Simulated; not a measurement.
# Te2Mo monolayer (2H): energy less the reference against strain, fitted and tested on a withheld row

System: Te2Mo monolayer (2H), 1 Mo and 2 Te in the cell. From the study “Te2Mo monolayer (2H): modes against biaxial strain in the plane of the sheet”.

Method: DFT PBEsol, scalar-relativistic, plane waves, PAW; PAW set soft_1. Settings shared by all rows: cutoff 420 eV, 9×9×1 k-mesh. Spin-orbit coupling is left out, which can matter for the heavy elements here. The starting cell was built on a prototype and not taken from a measurement. The PAW files were made for PBE; the program adapts parts of them to the functional of the run, but their partial waves stay those of PBE, an approximation that was not tested in this session. Only the zone centre was solved, so an instability at another wavevector cannot show here.

Energies are extrapolated to zero smearing, and E0 is that at rest; the cell is clamped and the atoms are relaxed.

The table, with one value held back:

| strain (%) | energy less the reference (meV/atom) |
| --- | --- |
| -3 | 23.45 |
| -2 | 10.18 |
| -1 | 2.49 |
| 0 | 0.00 |
| 1 | 2.39 |
| 2 | 9.36 |
| 3 | ? |
| 4 | 36.02 |
| 5 | 55.26 |

Choose a law, fit it, and give the withheld energy less the reference (strain = 3 %).

**Law.** Counted from rest, the energy starts with the square of the strain, and a cubic term holds the first anharmonic part. In symbols, E = c2 x² + c3 x³, x in %, with energy less the reference in meV/atom.

**Fit.** Least squares on 7 rows gives c2 = 2.4535 and c3 = -0.049092.

| strain (%) | computed | fit | computed − fit |
| --- | --- | --- | --- |
| -3 | 23.45 | 23.407 | 0.043 |
| -2 | 10.18 | 10.207 | -0.027 |
| -1 | 2.49 | 2.503 | -0.013 |
| 1 | 2.39 | 2.404 | -0.014 |
| 2 | 9.36 | 9.421 | -0.061 |
| 4 | 36.02 | 36.114 | -0.094 |
| 5 | 55.26 | 55.201 | 0.059 |

The cubic term is negative, so stretching costs less than compression of the same size.

**Prediction.** At strain = 3 % the law predicts 20.756 meV/atom. The computed value is 20.65 meV/atom, 0.106 below the prediction. The row lies between fitted rows, so this is an interpolation. The miss is 2 times the rms residual of the fit, 0.052.

Measured cost of this study's runs, whether or not they are used above (PBEsol, Te2Mo, 3 atoms, k-mesh 9×9×1, cutoff 420 eV), all on 4 threads of Arm Neoverse V1, shared host:

| run | runs | wall time |
| --- | --- | --- |
| cell relaxation | 2 | 10 to 27 s each |
| DFPT phonons | 9 | 48 to 61 s each |
| relaxation of atoms | 8 | 15 to 19 s each |

[Hosts, paths, dates, database ids (printed as entryN), source tags and the programs' standing remarks are cut or masked in the printed files.]
